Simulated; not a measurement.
**Simulated STM of 1T-MgI2, 2 layers, AB**

Aim: Tersoff-Hamann images and vacuum spectra of 1T-MgI2, 2 layers, AB.

Calculated with an electronic-structure code; plane-wave DFT, r2SCAN-D4, built-in PAW, in the first sound run; inputs show where later runs differ.

Most raw output is cut from this account.

## 1. The structure

The cell holds 6 atoms: 4 I and 2 Mg. Its edges and angles: a = 4.200 Å, b = 4.200 Å, c = 47.984 Å, α = 90.0°, β = 90.0°, γ = 120.0°. Vacuum lies along c.

Coordinates:

```cif
data_structure
_symmetry_space_group_name_H-M 'P 1'
_symmetry_Int_Tables_number 1
_cell_length_a 4.2000
_cell_length_b 4.2000
_cell_length_c 47.9842
_cell_angle_alpha 90.000
_cell_angle_beta 90.000
_cell_angle_gamma 120.000
_cell_volume 733.04
loop_
_atom_site_label
_atom_site_type_symbol
_atom_site_fract_x
_atom_site_fract_y
_atom_site_fract_z
_atom_site_occupancy
I1 I 0.66667 0.33333 0.41159 1
Mg2 Mg 0.00000 0.00000 0.43860 1
I3 I 0.33333 0.66667 0.46561 1
I4 I 0.00000 0.00000 0.53439 1
Mg5 Mg 0.33333 0.66667 0.56140 1
I6 I 0.66667 0.33333 0.58841 1
```

## 2. Relaxation

The starting cell is a guess, so the in-plane lattice and the atoms are relaxed first, with the slab cut off from its images along the normal.

input.yaml

```yaml
crystal:
  lattice:
    - [4.2, 0.0, 0.0]
    - [-2.1, 3.6373066959, 0.0]
    - [0.0, 0.0, 47.9842071707]
  atoms:
    - { symbol: I, position: [0.6666666667, 0.3333333333, 0.4115937548] }
    - { symbol: Mg, position: [0.0, 0.0, 0.4386037206] }
    - { symbol: I, position: [0.3333333333, 0.6666666667, 0.4656136863] }
    - { symbol: I, position: [0.0, 0.0, 0.5343863137] }
    - { symbol: Mg, position: [0.3333333333, 0.6666666667, 0.5613962794] }
    - { symbol: I, position: [0.6666666667, 0.3333333333, 0.5884062452] }
  periodic: [true, true, false]
kpoints:
  mp_grid: { grid: [8, 8, 1] }
hamiltonian:
  xc: r2scan
  dispersion: d4
scf:
  occupations: { method: fermi_dirac, width: 0.05 }
  convergence: { dr2_threshold: 1.0e-09 }
relax:
  f_tol: 0.015
  max_steps: 90
  cell: {}
output:
  write_potential: true
  write_density: true
  volumetric_format: npy
```

Started as:

```sh
$ dft run input.yaml --threads 4 --pin off --max-ram 6144MiB --backend cpu --events-out ev --progress --plain --runs-dir out
```

The job ended after 2.1 min (4 threads of Arm Neoverse V2, shared host; peak memory 2.8 GiB).

Step by step:

| step | energy less that of the first step (eV) | largest force component (eV/Å) | volume (Å³) |
| --- | --- | --- | --- |
| 1 | 0.0000 | 2.4526 | 733.04 |
| 2 | -1.1932 | 0.9339 | 742.65 |
| 3 | -1.4584 | 0.4287 | 746.13 |
| 4 | -1.5912 | 0.1863 | 736.62 |
| 5 | -1.6496 | 0.0307 | 725.16 |
| 6 | -1.6589 | 0.0132 | 723.47 |
| 7 | -1.6594 | 0.0048 | 720.83 |
| 8* | -1.6589 | 0.0047 | 720.83 |

Relaxation steps marked * repeat the geometry before them on a plane-wave basis chosen anew for their cell, so energy and pressure can jump there.

Forces are held to the 12 operations that the run works with; a distortion that breaks them can't arise in this run.

| cell as run | before | after | change |
| --- | --- | --- | --- |
| a (Å) | 4.200 | 4.165 | -0.8 % |
| b (Å) | 4.200 | 4.165 | -0.8 % |

The atoms that moved most (Å, along periodic axes as changes of fractional coordinates times the final cell, across vacuum about the mean position):

| atom | dx | dy | dz | length |
| --- | --- | --- | --- | --- |
| I6 | 0.000 | 0.000 | 0.920 | 0.920 |
| I1 | 0.000 | 0.000 | -0.920 | 0.920 |
| Mg2 | 0.000 | 0.000 | -0.549 | 0.549 |
| Mg5 | 0.000 | 0.000 | 0.549 | 0.549 |
| I4 | 0.000 | 0.000 | 0.177 | 0.177 |
| I3 | 0.000 | 0.000 | -0.177 | 0.177 |

The relaxed structure:

```xyz
6
Lattice="4.1649 0.0000 0.0000 -2.0824 3.6069 0.0000 0.0000 0.0000 47.9842" Properties=species:S:1:pos:R:3
I     2.0824    1.2023   18.8296
Mg    0.0000    0.0000   20.4973
I     0.0000    2.4046   22.1652
I     0.0000    0.0000   25.8190
Mg    0.0000    2.4046   27.4869
I     2.0824    1.2023   29.1546
```

Numbers from this step:

| Property | Result |
| --- | --- |
| gap on the k-mesh | 4.113 eV |

The lattice constant a goes from 4.200 to 4.165 Å.

## 3. Images and spectra

This step: plane-wave DFT, r2SCAN-D4, built-in PAW; Tersoff-Hamann images.

In the Tersoff-Hamann model the current follows the density of the states between the Fermi level and the bias, at the tip's place. That density is a faint tail, so the mesh is dense, empty bands are added and converged tightly, and narrow windows give the spectrum.

The cell differs from the one that the last finished run ended in (c 47.984 → 27.325 Å).

input.yaml

```yaml
crystal:
  lattice:
    - [4.1648681032, 0.0, 0.0]
    - [-2.0824340516, 3.6068815808, 0.0]
    - [0.0, 0.0, 27.3249153564]
  atoms:
    - { symbol: I, position: [0.6666666667, 0.3333333333, 0.3110714119] }
    - { symbol: Mg, position: [0.0, 0.0, 0.3721015336] }
    - { symbol: I, position: [0.3333333333, 0.6666666667, 0.4331431869] }
    - { symbol: I, position: [0.0, 0.0, 0.5668568131] }
    - { symbol: Mg, position: [0.3333333333, 0.6666666667, 0.6278984664] }
    - { symbol: I, position: [0.6666666667, 0.3333333333, 0.6889285881] }
kpoints:
  mp_grid: { grid: [18, 18, 1] }
hamiltonian:
  xc: r2scan
  dispersion: d4
scf:
  occupations: { method: fermi_dirac, width: 0.05 }
  convergence: { dr2_threshold: 1.0e-09 }
  n_extra_bands: 13
efield:
  axis: 3
  dipole_correction: true
  ramp_position: 0.97
  ramp_width: 0.06
output:
  band_densities:
    - { e_range: [-1.0, 0] }
    - { e_range: [-1.5, 0] }
    - { e_range: [-2.5, 0] }
    - { e_range: [0, 1.0] }
    - { e_range: [0, 1.5] }
    - { e_range: [0, 2.5] }
    - { e_range: [-3.0, -2.8] }
    - { e_range: [-2.8, -2.6] }
    - { e_range: [-2.6, -2.4] }
    - { e_range: [-2.4, -2.2] }
    - { e_range: [-2.2, -2.0] }
    - { e_range: [-2.0, -1.8] }
    - { e_range: [-1.8, -1.6] }
    - { e_range: [-1.6, -1.4] }
    - { e_range: [-1.4, -1.2] }
    - { e_range: [-1.2, -1.0] }
    - { e_range: [-1.0, -0.8] }
    - { e_range: [-0.8, -0.6] }
    - { e_range: [-0.6, -0.4] }
    - { e_range: [-0.4, -0.2] }
    - { e_range: [-0.2, 0.0] }
    - { e_range: [0.0, 0.2] }
    - { e_range: [0.2, 0.4] }
    - { e_range: [0.4, 0.6] }
    - { e_range: [0.6, 0.8] }
    - { e_range: [0.8, 1.0] }
    - { e_range: [1.0, 1.2] }
    - { e_range: [1.2, 1.4] }
    - { e_range: [1.4, 1.6] }
    - { e_range: [1.6, 1.8] }
    - { e_range: [1.8, 2.0] }
    - { e_range: [2.0, 2.2] }
    - { e_range: [2.2, 2.4] }
    - { e_range: [2.4, 2.6] }
    - { e_range: [2.6, 2.8] }
    - { e_range: [2.8, 3.0] }
  band_residual_tolerance: 0.0001
  dos: { projected: true, e_range: [-5, 4] }
  write_potential: true
  write_density: true
  volumetric_format: npy
```

Wall time 79 s (4 threads); peak memory 2.2 GiB; 5.2 min of CPU time.

This step gave:

```
dipole along the normal       : 1.28e-6 e·Å
decay constant at -2.5 V      : 1.431 Å⁻¹
decay constant at +2.5 V      : 1.122 Å⁻¹
ionisation energy, upper face : 6.728 eV
electron affinity, upper face : 2.615 eV
```

Tip height over the top atom over a1 and a2. Constant current at the density 2.843e-05 e/Å^3, sample bias +2.5 V.

Values in Å, 16 rows by 16 columns:
```
3.31 3.29 3.25 3.19 3.10 3.00 2.90 2.83 2.83 2.90 3.00 3.10 3.19 3.25 3.29 3.31
3.28 3.25 3.20 3.13 3.04 2.94 2.85 2.81 2.85 2.94 3.04 3.13 3.20 3.25 3.28 3.29
3.22 3.19 3.13 3.05 2.96 2.86 2.80 2.80 2.86 2.96 3.05 3.13 3.19 3.22 3.24 3.24
3.15 3.10 3.04 2.96 2.87 2.79 2.75 2.79 2.87 2.96 3.04 3.10 3.15 3.17 3.18 3.17
3.05 3.00 2.94 2.86 2.79 2.74 2.74 2.79 2.86 2.94 3.00 3.05 3.08 3.10 3.10 3.08
2.94 2.90 2.85 2.80 2.75 2.74 2.75 2.80 2.85 2.90 2.94 2.97 2.98 2.99 2.98 2.97
2.84 2.83 2.81 2.80 2.79 2.79 2.80 2.81 2.83 2.84 2.85 2.85 2.85 2.85 2.85 2.85
2.80 2.83 2.85 2.86 2.87 2.86 2.85 2.83 2.80 2.76 2.72 2.69 2.67 2.69 2.72 2.76
2.84 2.90 2.94 2.96 2.96 2.94 2.90 2.84 2.76 2.66 2.55 2.48 2.48 2.55 2.66 2.76
2.94 3.00 3.04 3.05 3.04 3.00 2.94 2.85 2.72 2.55 2.36 2.23 2.36 2.55 2.72 2.85
3.05 3.10 3.13 3.13 3.10 3.05 2.97 2.85 2.69 2.48 2.23 2.23 2.48 2.69 2.85 2.97
3.15 3.19 3.20 3.19 3.15 3.08 2.98 2.85 2.67 2.48 2.36 2.48 2.67 2.85 2.98 3.08
3.22 3.25 3.25 3.22 3.17 3.10 2.99 2.85 2.69 2.55 2.55 2.69 2.85 2.99 3.10 3.17
3.28 3.29 3.28 3.24 3.18 3.10 2.98 2.85 2.72 2.66 2.72 2.85 2.98 3.10 3.18 3.24
3.31 3.31 3.29 3.24 3.17 3.08 2.97 2.85 2.76 2.76 2.85 2.97 3.08 3.17 3.24 3.29
3.32 3.31 3.28 3.22 3.15 3.05 2.94 2.84 2.80 2.84 2.94 3.05 3.15 3.22 3.28 3.31
```
Columns: a1 from 0 to 0.938; rows upwards: a2 from 0 to 0.938.

Tip height over the top atom over a1 and a2. Constant current at the density 9.920e-07 e/Å^3, sample bias +2.5 V.

Values in Å, 16 rows by 16 columns:
```
4.78 4.76 4.72 4.66 4.59 4.50 4.43 4.38 4.38 4.43 4.50 4.59 4.66 4.72 4.76 4.78
4.75 4.72 4.67 4.61 4.54 4.47 4.41 4.39 4.41 4.47 4.54 4.61 4.67 4.72 4.75 4.75
4.69 4.66 4.61 4.55 4.49 4.43 4.40 4.40 4.43 4.49 4.55 4.61 4.66 4.69 4.71 4.71
4.62 4.59 4.54 4.49 4.44 4.40 4.39 4.40 4.44 4.49 4.54 4.59 4.62 4.64 4.65 4.64
4.53 4.50 4.47 4.43 4.40 4.38 4.38 4.40 4.43 4.47 4.50 4.53 4.55 4.57 4.57 4.55
4.44 4.43 4.41 4.40 4.39 4.38 4.39 4.40 4.41 4.43 4.44 4.45 4.46 4.46 4.46 4.45
4.36 4.38 4.39 4.40 4.40 4.40 4.40 4.39 4.38 4.36 4.34 4.33 4.33 4.33 4.33 4.34
4.33 4.38 4.41 4.43 4.44 4.43 4.41 4.38 4.33 4.27 4.22 4.18 4.16 4.18 4.22 4.27
4.36 4.43 4.47 4.49 4.49 4.47 4.43 4.36 4.27 4.17 4.07 4.00 4.00 4.07 4.17 4.27
4.44 4.50 4.54 4.55 4.54 4.50 4.44 4.34 4.22 4.07 3.91 3.84 3.91 4.07 4.22 4.34
4.53 4.59 4.61 4.61 4.59 4.53 4.45 4.33 4.18 4.00 3.84 3.84 4.00 4.18 4.33 4.45
4.62 4.66 4.67 4.66 4.62 4.55 4.46 4.33 4.16 4.00 3.91 4.00 4.16 4.33 4.46 4.55
4.69 4.72 4.72 4.69 4.64 4.57 4.46 4.33 4.18 4.07 4.07 4.18 4.33 4.46 4.57 4.64
4.75 4.76 4.75 4.71 4.65 4.57 4.46 4.33 4.22 4.17 4.22 4.33 4.46 4.57 4.65 4.71
4.78 4.78 4.75 4.71 4.64 4.55 4.45 4.34 4.27 4.27 4.34 4.45 4.55 4.64 4.71 4.75
4.79 4.78 4.75 4.69 4.62 4.53 4.44 4.36 4.33 4.36 4.44 4.53 4.62 4.69 4.75 4.78
```
Columns: a1 from 0 to 0.938; rows upwards: a2 from 0 to 0.938.

Tip height over the top atom over a1 and a2. Constant current at the density 3.874e-05 e/Å^3, sample bias -2.5 V.

Ten even steps from '_' (2.46 Å) to '@' (3.28 Å):
```
__..::--==++++****++++==--::..__
::::::--======++======--::::::::
--------------------------------
++====----::::::----====++++++++
**++==--::::::::--==++**********
**++==--::::::--==++**##########
##**++--::::--++**####%%%%%%%%##
##**==------==**##%%%%@@@@@@%%%%
##++==----==++##%%@@@@@@@@@@@@%%
**++==--==++**##%%@@@@@@@@@@%%##
**==----==**##%%@@@@@@@@@@@@%%##
++--::--++**##%%@@@@@@@@@@%%##**
--::::--++**##%%@@@@@@@@%%##**++
::..::--++**##%%%%@@%%%%##**++--
____::--++**####%%%%####**++--::
____::--++****######****++--::__
```
Columns: a1 from 0 to 0.938; rows upwards: a2 from 0 to 0.938.

Tip height over the top atom over a1 and a2. Constant current at the density 5.244e-07 e/Å^3, sample bias -2.5 V.

Ten even steps from '_' (4.35 Å) to '@' (4.65 Å):
```
____..::--============--::..____
......::::----------::::........
::::::::::::::::::::::::::::::::
----::::::::::::::::::----------
====--::::....::::--====++++++++
++==--::::..::::--==++**********
**==--::::::::--==****########**
**==--::::::--==**##%%%%%%%%%%##
**==--::::--==**##%%@@@@@@@@%%##
++==::::::==++**%%@@@@@@@@@@%%**
==--::::--==**##%%@@@@@@@@%%##**
--::..::--++**##%%@@@@@@%%##**++
::....::--++**##%%@@@@%%##**++--
..__..::--++**##%%%%%%##**++--::
____..::--++****####****++--::..
____..::--==++******++==--::..__
```
Columns: a1 from 0 to 0.938; rows upwards: a2 from 0 to 0.938.

The density is 0 e/Å³ all over the map of a1 and a2.

Local density of states 4 A over the top atom against energy, zero at the Fermi level of the run, which the smearing sets inside the gap; values in e/(Å³ eV):

| energy (eV) | mean over the cell | over I (atom 6) | over Mg (atom 5) |
| --- | --- | --- | --- |
| -2.90 | 6.8e-6 | 1.5e-5 | 2.8e-6 |
| -2.70 | 1.7e-5 | 3.6e-5 | 9.0e-6 |
| -2.50 | 7.8e-6 | 1.6e-5 | 4.7e-6 |
| -2.30 | 6.7e-6 | 1.1e-5 | 4.8e-6 |
| -2.10 | 1.4e-7 | 1.6e-7 | 1.0e-7 |
| -1.90 | 0 | 0 | 0 |
| -1.70 | 0 | 0 | 0 |
| -1.50 | 0 | 0 | 0 |
| -1.30 | 0 | 0 | 0 |
| -1.10 | 0 | 0 | 0 |
| -0.90 | 0 | 0 | 0 |
| -0.70 | 0 | 0 | 0 |
| -0.50 | 0 | 0 | 0 |
| -0.30 | 0 | 0 | 0 |
| -0.10 | 0 | 0 | 0 |
| 0.10 | 0 | 0 | 0 |
| 0.30 | 0 | 0 | 0 |
| 0.50 | 0 | 0 | 0 |
| 0.70 | 0 | 0 | 0 |
| 0.90 | 0 | 0 | 0 |
| 1.10 | 0 | 0 | 0 |
| 1.30 | 0 | 0 | 0 |
| 1.50 | 0 | 0 | 0 |
| 1.70 | 0 | 0 | 0 |
| 1.90 | 0 | 0 | 0 |
| 2.10 | 3.0e-6 | 6.6e-7 | 2.1e-6 |
| 2.30 | 7.4e-6 | 1.6e-6 | 5.8e-6 |
| 2.50 | 1.0e-5 | 2.4e-6 | 7.3e-6 |
| 2.70 | 5.1e-5 | 4.0e-5 | 5.2e-5 |
| 2.90 | 2.5e-5 | 4.8e-6 | 3.6e-5 |

States from 0 to 2.5 eV. Table of planar mean of the window's density by height over the top atom:

| height over the top atom (Å) | planar mean of the window's density (e/Å³) |
| --- | --- |
| 1.50 | 6.5e-4 |
| 1.75 | 4.0e-4 |
| 2.00 | 2.4e-4 |
| 2.25 | 1.4e-4 |
| 2.50 | 8.4e-5 |
| 2.75 | 4.9e-5 |
| 3.00 | 2.8e-5 |
| 3.25 | 1.6e-5 |
| 3.50 | 9.4e-6 |
| 3.75 | 5.4e-6 |
| 4.00 | 3.1e-6 |
| 4.25 | 1.7e-6 |
| 4.50 | 9.9e-7 |
| 4.75 | 5.6e-7 |
| 5.00 | 3.2e-7 |
| 5.25 | 1.8e-7 |
| 5.50 | 1.0e-7 |
| 5.75 | 6.0e-8 |
| 6.00 | 3.4e-8 |
| 6.25 | 2.0e-8 |
| 6.50 | 1.1e-8 |
| 6.75 | 6.5e-9 |

Projected DOS per atom over height of the atomic layer and energy from the Fermi level. Layers: I Mg I I Mg I from below.

Ten even steps from '_' (0.00 states/eV) to '@' (3.37 states/eV), each cell a mean:
```
____________
__::____::__
__--____--__
__..____..__
____________
____________
____________
____________
____________
____________
____________
____________
____________
____________
____________
++__****__++
@@__@@@@__@@
++__++++__++
++__++++__++
--__----__--
::__::::__::
==__====__==
```
Columns: height of the atomic layer (Å) from 8.5 to 18.8 (not evenly spaced); rows upwards: energy from the Fermi level (eV) from -4.97 to 3.92.

Band density in the ca plane at fractional y = 0.000, with atoms of Mg and I within 0.2 Å of it.

Ten steps, logarithmic in the rise over the least value, from '0' (0.000 Å⁻³) to '9' (0.070 Å⁻³), each cell a mean:
```
00000000000000000111222222222211014699999997
00000000000000001233444322344433213589999987
00000000000000012355665433456655322468899875
00000000000000123567776433567776531245677654
00000000000000124577886533577877642123444432
00000000000000124578887523578887642012333321
00000000000000123567876533567776531134555543
00000000000000013456766433566665422357888765
00000000000000012344555422455544212578999986
00000000000000001122333222233322113689988997
00000000000000000001122133111110014799999998
```
Columns run along c (16.0 Å, from fractional 0.05 to 0.63 of the cell), rows up along a (4.2 Å). Atoms in or near the plane, at fractional coordinates: Mg at (0.37, 0.00), I at (0.57, 0.00).

Band density in the ca plane at fractional y = 0.000, with atoms of Mg and I within 0.2 Å of it.

Ten even steps from '0' (-0.02 × 1e-2 Å⁻³) to '9' (1.41 × 1e-2 Å⁻³), each cell a mean:
```
00000000000000000000147567575200000000120210
00000000000000000000136766774100000012222111
00000000000000000000124677642100000112221122
00000000000000000112112333321122111111211234
00000000000000000123310011001333211111112345
00000000000000001134320000001343211111112345
00000000000000000122211122111232211111111245
00000000000000000011113455532111110112221123
00000000000000000000125777763100000012321111
00000000000000000000146655674200000001221111
00000000000000000000246599575200000000110221
```
Columns run along c (16.0 Å, from fractional 0.05 to 0.63 of the cell), rows up along a (4.2 Å). Atoms in or near the plane, at fractional coordinates: Mg at (0.37, 0.00), I at (0.57, 0.00).

Band density in the ca plane at fractional y = 0.000, with atoms of Mg and I within 0.2 Å of it.

Ten steps, logarithmic in the rise over the least value, from '0' (0.00 × 1e-2 Å⁻³) to '9' (3.58 × 1e-2 Å⁻³), each cell a mean:
```
00000000000000001223343333333333235799999998
00000000000000012345555433455554334689999997
00000000000000123566776544566765444578999986
00000000000000134678887655678877643456777765
00000000000000235688988655678887653334555544
00000000000000235788988755678888653334455434
00000000000000135678887655678887643345666654
00000000000000124567777654567776544467888875
00000000000000013455666544556655434679999987
00000000000000011234444433344443335789999997
00000000000000001122333244233322235799999998
```
Columns run along c (16.0 Å, from fractional 0.05 to 0.63 of the cell), rows up along a (4.2 Å). Atoms in or near the plane, at fractional coordinates: Mg at (0.37, 0.00), I at (0.57, 0.00).

Over the biases and setpoints the corrugation runs from 0.30 to 1.1 Å.

## 4. Varying the input

A run with a changed input: it repeats the earlier run that gave the images with kpoints.mp_grid.grid from [18, 18, 1] to [4, 4, 1]; its output block differs too.

input.yaml, the sections that differ from step 3:

```yaml
kpoints:
  mp_grid: { grid: [4, 4, 1] }
output:
  band_densities: [{ e_range: [-1.5, 0] }, { e_range: [0, 1.5] }]
  write_potential: true
  write_density: true
  volumetric_format: npy
# crystal, hamiltonian, scf, efield: as in step 3
```

Run time: 11 s. Hardware: 4 threads; peak memory 1.4 GiB.

| quantity | this run | earlier run | difference |
| --- | --- | --- | --- |
| ionisation energy, upper face (eV) | 6.722 | 6.728 | -0.0058 |
| electron affinity, upper face (eV) | 2.613 | 2.615 | -0.0024 |
| gap on the k-mesh (eV) | 4.109 | 4.113 | -0.0034 |

Nothing in the table moves by 0.01 in its unit. The run took 11 SCF cycles against 12.

The change did no harm here.

## 5. A changed input: efield.ramp_width = 0.15

Another changed input: it repeats the earlier run that gave the images with efield.ramp_width from 0.06 to 0.15; its output block differs too.

input.yaml, as its differences from that of step 4:

```diff
@@ -13,3 +13,3 @@
 kpoints:
-  mp_grid: { grid: [4, 4, 1] }
+  mp_grid: { grid: [18, 18, 1] }
 hamiltonian:
@@ -25,3 +25,3 @@
   ramp_position: 0.97
-  ramp_width: 0.06
+  ramp_width: 0.15
 output:
```

The job ended after 78 s (4 threads; peak memory 2.2 GiB).

This step gave:

```yaml
dipole_along_the_normal: -3.65e-6 e·Å
```

| quantity | this run | earlier run | difference |
| --- | --- | --- | --- |
| ionisation energy, upper face (eV) | 6.728 | 6.728 | 2.7e-5 |
| electron affinity, upper face (eV) | 2.615 | 2.615 | 2.8e-5 |
| gap on the k-mesh (eV) | 4.113 | 4.113 | -2.9e-7 |

Nothing in the table moves by 0.01 in its unit.

## 6. Summary of results

- ionisation energy, upper face: 6.73 eV
- filled states, sample bias -2.5 V, setpoint the mean density at 3 Å: corrugation 0.83 Å, highest over I
- filled states, sample bias -2.5 V, setpoint the mean density at 4.5 Å: corrugation 0.30 Å, highest over I
- empty states, sample bias +2.5 V, setpoint the mean density at 3 Å: corrugation 1.1 Å, highest 2.4 Å off the nearest upper atom (I)
- empty states, sample bias +2.5 V, setpoint the mean density at 4.5 Å: corrugation 0.98 Å, highest 2.4 Å off the nearest upper atom (I)

The bright spots lie over I in the filled states and over a site between the upper atoms in the empty states, with corrugations from 0.30 to 1.1 Å. Between 3 and 5 Å the density falls as exp(−2κz) with κ from 1.12 to 1.43 Å⁻¹, so the current drops by a factor of 9.4 to 17 per ångström. Biases count from the Fermi level of the run, which lies in the gap, so windows that don't reach a band edge give no image. The Tersoff-Hamann model takes an s-wave tip and leaves out forces between tip and sample. Spin-orbit coupling is left out, which matters for the bands of elements this heavy.

[Logs are printed without paths, hosts, clocks, repeated set-up lines and the standing remarks that a program may print on its own settings, such as how far it seeks lower states.]

[Hosts, paths, dates, database ids (printed as entryN), source tags and the programs' standing remarks are cut or masked in the printed files.]
